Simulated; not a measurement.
## AlNi (Pm-3m): coupling and resistivity against added charge

Aim: follow the density of states, λ and the resistivity of AlNi (Pm-3m) as electrons are added or removed on a uniform background.

Main program and level: unnamed code; DFT PBE, scalar-relativistic, plane waves, PAW; PAW set soft_1.

**1. Set-up**

It takes space group Pm-3m (No. 221, cubic). Conventional cell: a = 2.881 Å, b = 2.881 Å, c = 2.881 Å, α = 90.00°, β = 90.00°, γ = 90.00°. Nearest to Al lie 8 Ni at 2.50 Å. Ni has 8 Al at 2.50 Å nearest. Farther neighbours are not listed.

**2. Relaxation**

Lattice constant and positions set the bands and the force constants, so the cell is relaxed first.

File input.yaml:

```yaml
crystal:
  lattice:
    - [2.881, 0.0, 0.0]
    - [0.0, 2.881, 0.0]
    - [0.0, 0.0, 2.881]
  atoms:
    - { symbol: Al, position: [0.0, 0.0, 0.0] }
    - { symbol: Ni, position: [0.5, 0.5, 0.5] }
kpoints:
  mp_grid: { grid: [10, 10, 10] }
hamiltonian:
  xc: pbe
  pseudopotentials: { kind: paw, paw: { folder: soft_1 } }
scf:
  occupations: { method: gaussian, width: 0.1 }
output:
  forces: true
  stress: true
  eigenvalues: true
relax:
  adjacent_minimum: "off"
  f_tol: 0.005
  max_steps: 80
  cell: { stress_tol: 0.05 }
```

Run with:

```
$ dft run input.yaml --threads 8 --pin off --max-ram 20480MiB --backend cpu --events-out ev --progress --plain --runs-dir out
```

Numbers of over 12 decimals in the logs are rounded to 6 here.

Log:

```text
[the first part of the log is left out]
  E_hartree    = 1971.506249
  E_xc         = -152.248453
  E_vxc        = -177.055762  (∫ρ·V_xc dr)
  E_paw        = -2127.955571  (= ΣΔE_a)
  E_vpaw       = -605.866856  (= ΣTr[D̂ρ^β])
  E_aug_tail   = 0.000929  (compensation charges beyond the density's cutoff)
  E_ewald      = -2567.898687
  E_smearing   = -0.003152  (= −TS)
  E_closure    = 0.000000  (closes the sum)
  Σ components = -6378.544436   (vs F -6378.544436, Δ=0.00e0)
--- Forces (eV/Å), atoms counted from 1 ---
  atom   1  Al    -0.00000000     0.00000000     0.00000000
  atom   2  Ni    -0.00000000    -0.00000000    -0.00000000
  max |Σ_I F_I| component: 9.47e-30 eV/Å
--- Stress (GPa, compression-positive) ---
        0.015093      -0.000000      -0.000000
       -0.000000       0.015093      -0.000000
       -0.000000      -0.000000       0.015093
  P = ⅓ Tr σ = 0.0151 GPa (0.151 kbar)
--- Band table (eV; the first three rows and the last of 56) ---
  k-point 0: bands = ["-89.5966", "-50.0019", "-50.0019", "-50.0019", "2.6050", "10.5045", "10.5045", "12.1772", "12.1772", "12.1772", "19.1113", "19.1113", "19.1113", "21.7309", "21.7309"]
  k-point 1: bands = ["-89.5965", "-50.0040", "-50.0017", "-50.0017", "2.7876", "10.4859", "10.5470", "12.0995", "12.0995", "12.1856", "17.5204", "19.3507", "19.3507", "21.7423", "23.1154"]
  k-point 2: bands = ["-89.5962", "-50.0094", "-50.0013", "-50.0013", "3.3302", "10.3289", "10.6606", "11.9091", "11.9091", "12.2075", "15.3657", "20.0287", "20.0287", "21.7749", "24.6167"]
  k-point 55: bands = ["-89.5926", "-50.0197", "-50.0197", "-50.0197", "9.6359", "9.6359", "9.6359", "12.7296", "12.7296", "15.6501", "15.6501", "15.6501", "17.2724", "18.0923", "18.0923"]
--- Relaxed structure (3 steps of the walk, 3 accepted, 1 SCFs on fresh bases) ---
  F+E_penalty+E_count = -6378.54443603 eV   max|allowed force component| = 4.733e-30 eV/Å   (the final SCF, on the basis selected at the relaxed cell)
  cell:  # Å, volume = 24.1852 Å³
    - [2.891900, 0, 0]
    - [0, 2.891900, 0.0]
    - [0, 0.0, 2.891900]
  atoms:
    - { symbol: Al, position: [0, 0, 0] }
    - { symbol: Ni, position: [0.5, 0.5, 0.5] }
```

Elapsed: 1.3 s, on 8 threads of Arm Neoverse V1, shared host; peak memory 0.33 GiB.

This run has no spin polarisation, although Ni can carry a moment.

The steps of the relaxation:

```
step  energy less that of the first step (eV)  largest force component (eV/Å)  pressure (GPa)  volume (Å³)
   1                                   0.0000                          0.0000            1.87        23.91
   2                                  -0.0013                          0.0000            0.73        24.08
   3                                  -0.0015                          0.0000            0.01        24.19
   4                                  -0.0016                          0.0000            0.02        24.19
```

The log counts 1 steps on a newly chosen plane-wave basis, not all of them marked here; energy and pressure can jump at such steps.

```
conventional cell, symmetrised  before  after  change
                         a (Å)   2.881  2.892  +0.4 %
                         b (Å)   2.881  2.892  +0.4 %
                         c (Å)   2.881  2.892  +0.4 %
              volume (Å³/atom)   11.96  12.09  +1.1 %
```

Final coordinates:

```cif
data_structure
_symmetry_space_group_name_H-M 'P 1'
_symmetry_Int_Tables_number 1
_cell_length_a 2.8919
_cell_length_b 2.8919
_cell_length_c 2.8919
_cell_angle_alpha 90.000
_cell_angle_beta 90.000
_cell_angle_gamma 90.000
_cell_volume 24.19
loop_
_atom_site_label
_atom_site_type_symbol
_atom_site_fract_x
_atom_site_fract_y
_atom_site_fract_z
_atom_site_occupancy
Al1 Al 0.00000 0.00000 0.00000 1
Ni2 Ni 0.50000 0.50000 0.50000 1
```

Numbers from this step:

```yaml
pressure: 0.01509 GPa
volume_per_atom: 12.09 Å³/atom
metallic_on_mesh: yes
gap_on_the_k_mesh: 0 eV
```

The largest force is now zero by symmetry and the largest stress component 0.015 GPa, small enough for phonons.

**3. Coupling and resistivity: q 3×3×3, k 9×9×9, scattering 16×16×16**

Phonons, couplings and the Boltzmann equation in one run.

File input.yaml:

```yaml
crystal:
  lattice:
    - [2.8919003125, 0.0, 0.0]
    - [0.0, 2.8919003125, 0.0]
    - [0.0, 0.0, 2.8919003125]
  atoms:
    - { symbol: Al, position: [0.0, 0.0, 0.0] }
    - { symbol: Ni, position: [0.5, 0.5, 0.5] }
kpoints:
  mp_grid: { grid: [9, 9, 9] }
hamiltonian:
  xc: pbe
  pseudopotentials: { kind: paw, paw: { folder: soft_1 } }
scf:
  occupations: { method: methfessel_paxton, width: 0.2 }
output:
  eigenvalues: true
phonons:
  method: dfpt
  qmesh: [3, 3, 3]
  temperatures: { t_max: 1000, t_step: 50 }
  qpath:
    path:
      - [[0.0, 0.0, 0.0], [0.0, 0.5, 0.0], [0.5, 0.5, 0.0], [0.0, 0.0, 0.0], [0.5, 0.5, 0.5], [0.0, 0.5, 0.0]]
      - [[0.5, 0.5, 0.5], [0.5, 0.5, 0.0]]
    npoints: 10
  electrical_resistivity:
    mesh: [16, 16, 16]
    temperatures: [50.0, 80.0, 100.0, 150.0, 200.0, 273.0, 300.0, 400.0, 500.0, 600.0]
  superconductivity: { mesh: [16, 16, 16], eliashberg_equations: false }
```

Log:

```text
[...]
Crystal: 2 atoms, lattice volume = 24.185 Å³
Basis set: ecut = 420 eV, 461 PW (Γ), exchange–correlation on 40×40×40 points (8 copies of the dense FFT grid, shifted against one another)
Bands: 15, of which v1, the nominal top of the filled ones, is band 11 counted from 1 (10 counted from 0)
Symmetry: 48 space group operations
k-points: 35 of 729
[...]
SCF iter   1: F=—  HF=-6378.947761 eV  |F-HF|=—  |Δ(HF+E_count)|=         —  Δρ=9.61e-2  dr2=2.03e0  ethr=3.10e-3  ⟨swp⟩=4.1  Hψ=2341  notcnv=0
[...]
SCF iter   9: F=-6378.533863 eV  HF=-6378.533863 eV  |F-HF|=0.00e0  |Δ(HF+E_count)|=  2.73e-12  S|Δr|=    0.00e0  Δρ=1.30e-8  dr2=2.99e-14  ethr=1.00e-12  ⟨swp⟩=6.1  Hψ=1986  notcnv=0
SCF 1 converged in 9 iterations: F = -6378.533863 eV  dr2 = 2.99e-14
[...]
phonons: the bands overlap, so this run is a metal and interpolates without the dipole-dipole term. If the crystal is really an insulator or semiconductor, its LO-TO splitting is missing
NSCF: frozen V_eff on 35 k-points
[...]
DFPT response loops at q = (0, 0, 0) (fractional): preconditioner auto → Kerker (q_TF=auto, 2.665 Å⁻¹) (partly filled bands, converged f_vac=0.000); β = 1.00, the filter's whole step (`scf.mixing.beta` (0.50) is not read by the response loops under this deck's `scf.mixing.preconditioner`; to damp them name `kerker` or `kerker_dos`, under which they read `scf.mixing.beta`, and type it under 1.00, their step now; both keys bind the ground state too); Broyden in place of MSR1
[...]
SCF iter   1: F=—  HF=-6378.947761 eV  |F-HF|=—  |Δ(HF+E_count)|=         —  Δρ=9.61e-2  dr2=2.03e0  ethr=3.10e-3  ⟨swp⟩=4.1  Hψ=2341  notcnv=0
[...]
SCF iter   9: F=-6378.533863 eV  HF=-6378.533863 eV  |F-HF|=0.00e0  |Δ(HF+E_count)|=  2.73e-12  S|Δr|=    0.00e0  Δρ=1.32e-8  dr2=3.15e-14  ethr=1.00e-12  ⟨swp⟩=2.1  Hψ=1032  notcnv=0
SCF 2 converged in 9 iterations: F = -6378.533863 eV  dr2 = 3.15e-14
[...]
SCF converged after 9 iterations
Stability not checked: this state was not tested for a lower state beside it, because cold or Methfessel-Paxton smearing, or corrected tetrahedra, fill the levels in a way that the test cannot read (fill_not_monotonic; see scf.lower_state_search)
Free energy (F): -6378.533863 eV
[...]
Internal energy: -6378.535610 eV  (E = F + TS)
E sigma→0 (E₀):  -6378.534300 eV
Entropy (-TS):   0.001748 eV (0.874 meV/atom)
Fermi energy:    13.677491 eV
[...]
--- Band table (eV; the first three rows and the last of 35) ---
  k-point 0: bands = [... 7 lower, 12.1610, 12.1610, 12.1610, 19.1112, 19.1112, 19.1112, 21.7275, 21.7275]
  k-point 1: bands = [... 7 lower, 12.0665, 12.0665, 12.1712, 17.2687, 19.4055, 19.4055, 21.7419, 23.3092]
  k-point 2: bands = [... 7 lower, 11.8451, 11.8451, 12.1971, 14.9448, 20.2298, 20.2298, 21.7829, 24.8780]
  k-point 34: bands = [... 7 lower, 12.5735, 12.5735, 14.4036, 15.6125, 15.6125, 17.1938, 18.4829, 18.4829]
--- Phonons (Γ-DFPT): 2 representative perturbations + reference (Σ response iterations 9) ---
  ASR residual: 1.857e-5 → 0.000e0 eV/Å²; symmetrization residual: 1.434e-7 eV/Å²
  ASR residual per site (eV/Å²): 1.86e-5 9.71e-6
  Γ frequencies (cm⁻¹): 0.00 0.00 0.00 288.31 288.31 288.31
--- Phonons (arbitrary-q DFPT): 4 irreducible q on the 3×3×3 mesh ---
  q = [0.0000, 0.0000, 0.0000] (star 1, of the zone-centre solve; hermiticity 5.08e-8, symmetrization 3.96e-12): 0.00 0.00 0.00 288.31 288.31 288.31
  q = [0.0000, 0.0000, 0.3333] (star 6, 4 solved perturbations in 720 linear systems a pass and spin channel, the states on 225 of 729 k-point pairs; hermiticity 3.46e-8, symmetrization 3.71e-12): 141.73 141.73 160.12 268.06 268.06 345.21
[...]
q = [0.3333, 0.3333, 0.3333] (star 8, 2 solved perturbations on 405 of 729 k-point pairs; hermiticity 3.94e-9, symmetrization 1.51e-13): 138.73 138.73 143.60 316.31 316.31 324.79
  sum rule: each row above includes the acoustic sum rule's correction from the zone centre's row sums; it moved no ω² by more than (0.43 cm⁻¹)²
  mesh force constants: q→R imaginary residual 0.00e0; ASR residual 1.857e-5 → 0.000e0 eV/Å²; symmetrization residual 8.882e-15 eV/Å²
  interpolated dispersion: 62 rows × 6 modes
  density of states and harmonic sums: on the 21×21×21 q-mesh, interpolated from the force constants of a 3×3×3 supercell (no non-analytic term)
  largest difference from the sums on the solved wave vectors: F 2.42e-2 eV, S 3.38e-5 and C_V 9.55e-6 eV/K
  zero-point energy: 0.082743 eV/cell   skipped modes (ω ≤ 0): 3   left out of the sums: 5.40e-5 of the cell's modes: C_V's classical limit lies that fraction below 3 k_B per atom; for a crystal, a wire or a layer, F and S can be off by more, and a phonons.interpolated_qmesh denser along its periods is the remedy for the sampling
--- Electrical resistivity: potentials and phonons of a 3×3×3 supercell ---
  scattering by harmonic phonons alone, with no dipole-dipole term; scattering by other electrons, impurities, surfaces and spin disorder is left out, and so is spin–orbit coupling
  the resistivity is that of a variational response, whose dependence on the energy is improved iteratively
  at the Fermi level of each mesh (of a tensor a third of its trace):
           mesh   spin    states/(eV spin)  plasma energy (eV)         λ      λ_tr    ħω_log (meV)
       16×16×16                     0.4158              6.8429    0.2775    0.3409          18.754
          8×8×8                     0.4316              6.3460    0.2766    0.3621          18.390
          4×4×4                     0.2691              5.5270    0.2058    0.2994          19.126
  resistivity on the deck's mesh, µΩ·cm:
     T (K)       trace/3  mesh converged            xx            yy            zz    lowest order   relaxation time
     50.00     2.0353e-1              no     2.0353e-1     2.0353e-1     2.0353e-1       4.6058e-1         1.9784e-1
     80.00     8.2765e-1              no     8.2765e-1     8.2765e-1     8.2765e-1        1.3360e0         7.2026e-1
    100.00      1.3590e0              no      1.3590e0      1.3590e0      1.3590e0        1.9785e0          1.1578e0
    150.00      2.7795e0              no      2.7795e0      2.7795e0      2.7795e0        3.6097e0          2.3548e0
    200.00      4.1900e0              no      4.1900e0      4.1900e0      4.1900e0        5.2133e0          3.5652e0
    273.00      6.1759e0              no      6.1759e0      6.1759e0      6.1759e0        7.4941e0          5.2785e0
    300.00      6.8928e0              no      6.8928e0      6.8928e0      6.8928e0        8.3241e0          5.8974e0
    400.00      9.4977e0              no      9.4977e0      9.4977e0      9.4977e0        1.1357e1          8.1454e0
    500.00      1.2057e1              no      1.2057e1      1.2057e1      1.2057e1        1.4350e1          1.0352e1
    600.00      1.4594e1              no      1.4594e1      1.4594e1      1.4594e1        1.7322e1          1.2540e1
  mean free path at 50 K (of a tensor a third of its trace): 769 nm by what each carries, 380 by the Fermi surface alone
  Hall coefficient in a weak field at 50 K (a third of the trace): -2.759e-11 m³/C (as a tensor it moves by 49.1 % between the two finest meshes); by each state's relaxation time: -3.974e-11 m³/C; by a constant relaxation time: 3.964e-11 m³/C
[...]
the resistivity times a path that all electrons share, by the Fermi surface of the deck's mesh alone (a third of the trace): 7.727e-16 Ω·m²
  not converged in the mesh (λ_tr; the resistivity at 50 K by 34.03 %; the resistivity at 80 K by 30.50 %; the resistivity at 100 K by 29.02 %; the resistivity at 150 K by 27.13 %; the resistivity at 200 K by 26.26 %; the resistivity at 273 K by 25.57 %; the resistivity at 300 K by 25.39 %; the resistivity at 400 K by 24.89 %; the resistivity at 500 K by 24.53 %; the resistivity at 600 K by 24.20 %): between neighbou [...]
  vibrations of 27 cells: unjudged by the run; compare a larger repeat
  the changes of the potential over all sites missed a rigid shift's by 0.00 % (the site terms' by 0.01 %)
  at the force constants' own smearing the fine mesh and the k-points of their solves give squared frequencies that differ by 4.9 % of the larger at the most, at (0.3333, 0.3333, 0.3333)
--- Superconductivity: potentials and phonons of a 3×3×3 supercell ---
  pairing by harmonic phonons, in the closed forms alone; spin fluctuations are left out, and so is spin–orbit coupling
           mesh         λ    ħω_log (meV)  μ* declared at (meV)
       16×16×16    0.2775          18.754               22.928
          8×8×8    0.2766          18.390               22.627
          4×4×4    0.2058          19.126               23.731
  λ by the species' shares of the modes' patterns: Al 0.0722, Ni 0.2053
  transition temperature on the deck's mesh (K), isotropic and anisotropic, restricted to the Fermi surface (FSR) and over the full bandwidth (FBW), and the last with the density of states resolved in a narrower window:
        μ*   McMillan   Allen–Dynes      iso. FSR      iso. FBW    aniso. FSR    aniso. FBW  narrow window
      0.08      0.131         0.133             -             -             -             -              -
      0.10      0.046         0.046             -             -             -             -              -
      0.12      0.011         0.011             -             -             -             -              -
      0.13      0.004         0.004             -             -             -             -              -
      0.14      0.001         0.001             -             -             -             -              -
      0.16      0.000         0.000             -             -             -             -              -
      0.20      0.000         0.000             -             -             -             -              -
  not judged without the Eliashberg equations: between neighbouring meshes, the two finest first, λ moves by 0.32 % and 25.61 %
  vibrations of 27 cells: unjudged by the run; compare a larger repeat
[...]
```

It took 46 s on 8 threads; peak memory 2.1 GiB; 5.4 min of CPU time.

This step gave:

```yaml
zero_point_energy: 0.08274 eV/cell
share_of_imaginary_modes_in_the_plain_interpolation_between_solved_wavevectors: 0
highest_frequency_solved_or_plainly_interpolated: 367.8 cm⁻¹
debye_temperature_second_moment: 445 K
resistivity_at_300_k: 6.893 μΩ cm
coupling_constant_lambda: 0.2775
density_of_states_at_the_fermi_level: 0.4158 states/eV a spin and cell
log_mean_phonon_energy_omega_log: 18.75 meV
transport_coupling_constant_lambda_tr: 0.3409, 0.3409, 0.3409 (xx, yy, zz)
drude_plasma_energy: 6.843, 6.843, 6.843 eV (xx, yy, zz)
resistivity_times_mean_free_path: 7.727, 7.727, 7.727 × 10⁻¹⁶ Ω m² (xx, yy, zz)
second_moment_phonon_energy_omega: 22.93 meV
coupling_lambda_by_branch: 0.11, 0.0637, 0.0506, 0.00975, 0.0141, 0.0294 (branches by rank of frequency)
```

Solved on the 3×3×3 mesh alone; all other wavevectors are interpolated. Phonon branches along the path, in cm⁻¹:

```
    point  branch 1  branch 2  branch 3  branch 4  branch 5  branch 6
        Γ         0         0         0       288       288       288
  halfway       115       115       140       275       275       324
        X       166       166       174       260       260       368
  halfway       128       137       178       256       309       355
        M        94        94       190       252       343       343
  halfway        89       149       168       266       314       316
        Γ         0         0         0       288       288       288
  halfway       127       127       166       305       305       314
        R       146       146       146       327       327       327
  halfway       119       149       156       296       306       346
        X       166       166       174       260       260       368
jump to R       146       146       146       327       327       327
  halfway       121       121       169       292       336       336
        M        94        94       190       252       343       343
```

The phonon branches as a text plot (rows in cm⁻¹):

```
    360 |      *****                                  ****
    345 |     *     ******                         ***        ***
    329 |   **       **   ***            **********       ****
    314 |           *        *          ****     ***       *
    299 | **       *          ***    ****          ***      **
    284 |***      *            ******                **
    268 |   **** *         ****                       ***     *
    253 |       ***********                              *     **
    238 |
    222 |
    207 |
    192 |            *****                                     **
    176 |      ******     *            *                 *   **
    161 |    ******        ****      ** *           ****** **
    146 |   * *   **      *  * *         ************  *  *
    130 |    *      *         *     *   ***      **  **    **
    115 |   *       **   *             *           **        *
    100 |  *          *******  **    **                       ***
     84 |                    **
     69 | **                   **  **
     54 | *                     **
     38 |*                       * *
     23 |*                       *
      8 |                         *
         Γ      X      M          Γ            R        X|R     M
```

The Eliashberg function α²F has structure finer than the step of the table below, so its rows give means over 2 meV, whole bins alone (the curve runs from 0.174 to 44.3 meV). Peaks (meV: height): α²F 17.5: 0.321, 18.2: 0.291, 21.4: 0.181, 42.2: 0.157; α²F tr 17.5: 0.387, 18.2: 0.363, 21.4: 0.273, 42.6: 0.152.

The Eliashberg function α²F by phonon energy; means over each step:

```
phonon energy (meV)      α²F   α²F tr
                  2   6.4e-5   1.1e-5
                  4   8.2e-4   1.6e-4
                  6  0.00216   9.1e-4
                  8  0.00659  0.00658
                 10   0.0343   0.0470
                 12   0.0701    0.106
                 14   0.0936    0.137
                 16    0.195    0.253
                 18    0.269    0.327
                 20    0.151    0.182
                 22   0.0864    0.131
                 24  0.00166  0.00193
                 26        0        0
                 28        0        0
                 30        0        0
                 32   0.0134   0.0170
                 34   0.0329   0.0324
                 36   0.0582   0.0461
                 38   0.0758   0.0653
                 40    0.115    0.103
                 42    0.148    0.135
```

(Continued in part 2 of 7.)

[Logs are printed without paths, hosts, clocks, repeated set-up lines and the standing remarks that a program may print on its own settings, such as how far it seeks lower states.]

[Hosts, paths, dates, database ids (printed as entryN), source tags and the programs' standing remarks are cut or masked in the printed files.]
